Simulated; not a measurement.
# Quasiparticle gap of SiGeH2 (chair-type functionalised monolayer), part 2 of 2

Wanted: the gap of SiGeH2 (chair-type functionalised monolayer) with a many-body correction, and the time that it takes.

PBE, then G0W0 on it, plane waves, PAW. Known limits of the many-body steps: finite bands, screening cutoff and k mesh; no spin-orbit coupling in G0W0; screening cutoff under 40 eV in some runs; crude mesh.

So far. Step 2 (Bands along the symmetry lines): Over mesh and path the gap is 1.795 eV, direct, at k = Γ. The program's warnings for this run: xc potential rough in thin density. Step 3 (One-shot GW): Over 5 of 7 irreducible mesh points the G0W0 gap is 3.147 eV, direct, at k = Γ. The PBE gap of this run on the mesh is 1.795 eV. The two states that bound the G0W0 gap lie that far apart at the start, so the correction of the gap is 3.147 − 1.795 = +1.352 eV.

In doubt: masses and optical values from hybrid runs of this build are listed as unsure (in some of the runs), which bears on the screening that GW takes from such a start.

## 4. Spin-orbit coupling in PBE

This run has two-component orbitals with spin-orbit coupling.

This step: DFT, PBE with spin-orbit coupling, plane waves, PAW; PAW set soft_1.

Input file input.yaml:

```yaml
crystal:
  lattice:
    - [3.9728191049, 0.0, 0.0]
    - [-1.9864095525, 3.4405622695, 0.0]
    - [0.0, 0.0, 30.7]
  atoms:
    - { symbol: Si, position: [0.3333333333, 0.6666666667, 0.5125844937] }
    - { symbol: Ge, position: [0.6666666667, 0.3333333333, 0.4890252892] }
    - { symbol: H, position: [0.3333333333, 0.6666666667, 0.5614593608] }
    - { symbol: H, position: [0.6666666667, 0.3333333333, 0.4385406392] }
  periodic: [true, true, false]
kpoints:
  mp_grid: { grid: [6, 6, 1] }
  band_path:
    path:
      - [0, 0, 0]
      - [0.5, 0, 0]
      - [0.3333333333333, 0.3333333333333, 0]
      - [0, 0, 0]
    npoints: 10
hamiltonian:
  xc: pbe
  pseudopotentials: { kind: paw_fr, paw: { folder: soft_1 } }
scf:
  occupations: { method: fixed }
  n_extra_bands: 10
magnetization:
  noncollinear: true
  spin_orbit: true
output:
  eigenvalues: true
```

Command:

```console
dft run input.yaml --threads 4 --pin off --max-ram 17510MiB --backend cpu --events-out ev --progress --plain --runs-dir out
```

Numbers of over 12 decimals in the logs are rounded to 6 here.

Log:

```text
[...]
non-collinear run that drives no moment, with spin-orbit: no starting moment large enough to seed its density (crystal.atoms[].spin), no starting occupations that ask for one, no magnetisation constraint and no magnetic field, so the semilocal B_xc is pinned to zero
Crystal: 4 atoms, lattice volume = 419.630 Å³
Basis set: ecut = 420 eV, 8251 PW (Γ)
Bands: 30, of which v1, the nominal top of the filled ones, is band 20 counted from 1 (19 counted from 0)
Symmetry: 6 space group operations + 6 with time reversal
[...]
k-points: 7 of 36 (time reversal used)
Projection manifold: j_resolved (fully-relativistic pseudo-atomic orbitals)
[...]
SCF iter   1: F=—  HF=-4962.992787 eV  |F-HF|=—  |Δ(HF+E_count)|=         —  Δρ=2.40e-2  dr2=2.11e0  dr2_m=0.00e0 (ungated)  ethr=3.10e-3  |M|=0.00e0 ∫|m|=0.00e0 μB  |m|>n=0.0e0 m-floor=0.0e0 τ_xc=0.0e0  β_m=0.30  ⟨swp⟩=7.0  Hψ=1114  notcnv=0  defer=40
[...]
SCF iter   8: F=-4962.343537 eV  HF=-4962.343537 eV  |F-HF|=3.74e-8  |Δ(HF+E_count)|=   7.91e-7  Δρ=4.05e-6  dr2=8.80e-8  dr2_m=0.00e0 (ungated)  ethr=5.00e-10  |M|=0.00e0 ∫|m|=0.00e0 μB  |m|>n=0.0e0 m-floor=0.0e0 τ_xc=0.0e0  ⟨swp⟩=24.1  Hψ=2249  notcnv=0
SCF 1 converged in 8 iterations: F = -4962.343537 eV  dr2 = 8.80e-8
[...]
SCF converged after 8 iterations
Magnetization: |M| = 0.0000 μB,  M = (+0.0000, +0.0000, +0.0000) μB
Absolute magnetization: 0.0000 μB (∫|m|)
  site 0: m = (+0.0000, +0.0000, +0.0000) μB, |m| = 0.0000 μB  (R = 0.62 Å)
  site 1: m = (+0.0000, +0.0000, +0.0000) μB, |m| = 0.0000 μB  (R = 0.64 Å)
  site 2: m = (+0.0000, +0.0000, +0.0000) μB, |m| = 0.0000 μB  (R = 0.62 Å)
  site 3: m = (+0.0000, +0.0000, +0.0000) μB, |m| = 0.0000 μB  (R = 0.64 Å)
Free energy (F): -4962.343537 eV
[...]
Internal energy: -4962.343537 eV  (E = F + TS)
E sigma→0 (E₀):  -4962.343537 eV
Fermi energy:    -4.997012 eV
[...]
--- Band table (eV; the first three rows and the last of 7) ---
  k-point 0: bands = [... 16 lower, -5.1093, -5.1093, -4.9970, -4.9970, -3.2570, -3.2570, -1.1037 (-1.1037°), -1.1037 (-1.1037°), ... 6 higher]
  k-point 1: bands = [... 16 lower, -6.9103, -6.8737, -5.5575, -5.5555, -2.3377, -2.3283, -0.9172 (-0.9171°), -0.8955 (-0.8955°), ... 6 higher]
  k-point 2: bands = [... 16 lower, -7.6288, -7.6161, -6.2502, -6.2495, -2.7969, -2.7938, -0.7486, -0.7439, ... 6 higher]
  k-point 6: bands = [... 16 lower, -8.1139, -8.0838, -7.9732, -7.9679, -0.8293, -0.8089, -0.4725, -0.4694, ... 6 higher]
  ° read free of the cell's end (the report's vacuum.weakly_bound_levels)
```

Wall time 7.2 s (4 threads of AMD EPYC 9R45, shared host); peak memory 1.3 GiB; 27 s of CPU time.

Numbers from this step:

| Property | Result |
| --- | --- |
| filled bands | 20 |
| gap | 1.740 eV |
| valence top at | Γ |
| conduction bottom at | Γ |
| least direct gap | 1.740 eV |
| cell height | 30.7 Å |
| thickness between outer atoms | 3.774 Å |
| ionisation potential (top face) | 4.980 eV |
| electron affinity (top face) | 3.240 eV |

Over mesh and path the gap is 1.740 eV, direct, at k = Γ. PBE+SOC against PBE: 1.740 − 1.795 = −0.055 eV, with the same mesh, set of files (read in its fully relativistic form for the spin-orbit run) and cutoff, and both edges at the same k points.

## 5. Side by side

Each gap is the least one over the points named; times are wall times on shared hosts, not benchmarks. A G0W0 time includes the run's own self-consistent start. Rows marked * are further runs, not shown as steps, whose inputs differ from the G0W0 step on the same start in the columns given; solver thresholds can differ too.

| level | mesh | files, cutoff | bands summed, screening | points | gap (eV) | valence top | conduction bottom | least direct gap (eV) | time |
| --- | --- | --- | --- | --- | --- | --- | --- | --- | --- |
| PBE | 6×6×1 | soft_1 PAW, 420 eV | - | mesh and path | 1.795 | Γ | Γ | 1.795 | 1.5 s |
| PBE+SOC | 6×6×1 | soft_1 PAW, 420 eV | - | mesh and path | 1.740 | Γ | Γ | 1.740 | 7.2 s |
| G0W0@PBE* | 6×6×1 | soft_1 PAW, 420 eV | 143, 27 eV | 5 of 7 irreducible mesh points | 2.942 | Γ | Γ | 2.942 | 10 s |
| G0W0@PBE* | 6×6×1 | soft_1 PAW, 420 eV | 388, 54 eV | 5 of 7 irreducible mesh points | 3.095 | Γ | Γ | 3.095 | 47 s |
| G0W0@PBE | 6×6×1 | soft_1 PAW, 420 eV | 823, 90 eV | 5 of 7 irreducible mesh points | 3.147 | Γ | Γ | 3.147 | 3.6 min |
| G0W0@PBE* | 6×6×1 | soft_1 PAW, 420 eV | 1504, 135 eV | 5 of 7 irreducible mesh points | 3.147 | Γ | Γ | 3.147 | 16 min |
| G0W0@PBE* | 3×3×1 | soft_1 PAW, 420 eV | 388, 54 eV | 2 of 3 irreducible mesh points | 2.707 | Γ | Γ | 2.707 | 13 s |

## 6. What came out

```json
{"PBE gap over mesh and path": "1.795 eV, direct, at k = Γ", "G0W0@PBE gap over 5 of 7 irreducible mesh points": "3.147 eV, direct, at k = Γ", "PBE+SOC gap over mesh and path": "1.740 eV", "GW settings": "6×6×1 mesh, 813 empty bands, screening to 90 eV, PAW set soft_1 files", "known limits": "finite bands, screening cutoff and k mesh; no spin-orbit coupling in G0W0; screening cutoff under 40 eV in some runs; crude mesh"}
```

Over 5 of 7 irreducible mesh points the G0W0 gap is 3.147 eV, direct, at k = Γ. The PBE gap of this run on the mesh is 1.795 eV. The two states that bound the G0W0 gap lie that far apart at the start, so the correction of the gap is 3.147 − 1.795 = +1.352 eV. The valence state moves by −5.817 − (−5.053) = −0.764 eV and the conduction state by −2.670 − (−3.258) = +0.588 eV, on the run's own scale; with 143 bands the edge states move by −0.137 and +1.011 eV, so the split between the edges depends on the bands and cutoff. Both edges that PBE shows over mesh and path lie at k points where levels were corrected. Levels at other points were not corrected, so a lower G0W0 gap elsewhere in the zone is not ruled out. From 143 bands and 27 eV to 1504 bands and 135 eV the gap moves by 3.147 − 2.942 = +0.205 eV (rung by rung 2.942, 3.095, 3.147, 3.147 eV); bands and screening cutoff rise together, so their parts are not told apart. A line in one over the bands through the two highest rungs gives 3.147 + (3.147 − 3.147) × 823 / (1504 − 823) = 3.147 eV, and through the pair below 3.147 + (3.147 − 3.095) × 388 / (823 − 388) = 3.193 eV. The two differ by 0.046 eV, not under the 0.030 eV asked, so the law does not hold well over these rungs and the limit is not known. With the 3×3×1 mesh in place of the 6×6×1 mesh and all else as in the G0W0@PBE row with 388 bands, the gap differs by 2.707 − 3.095 = −0.388 eV, and that of the start by 1.771 − 1.795 = −0.024 eV. G0W0 on other starts in this series, not shown as steps and not all at these settings: 3.658 eV on HSE06 (6×6×1, soft_1 PAW, 388 bands, 54 eV). PBE+SOC against PBE: 1.740 − 1.795 = −0.055 eV, with the same mesh, set of files (read in its fully relativistic form for the spin-orbit run) and cutoff, and both edges at the same k points. What spin-orbit coupling does to the G0W0 levels was not computed, so no sum with the G0W0 gap is formed. The G0W0 runs are scalar-relativistic. G0W0 is shown with one set of atomic data (soft_1 PAW), so the error from the files is not known here. A screening cutoff under 40 eV is crude: G0W0@PBE with 143 bands at 27 eV. The 3×3×1 mesh is crude for this cell: the images of its supercell lie only 12 Å apart.

[Paths, hosts, dates, memory and timing lines, banners, echoed tables and standing remarks are left out of the program output.]

[Logs are printed without paths, hosts, clocks, repeated set-up lines and the standing remarks that a program may print on its own settings, such as how far it seeks lower states.]

[Runs of the session that timed out or met a known fault of the program may be left out.]

[Cells called generated may have been cut or substituted from an entry of the Crystallography Open Database or the Materials Project.]

[Hosts, paths, dates, database ids (printed as entryN), source tags and the programs' standing remarks are cut or masked in the printed files.]
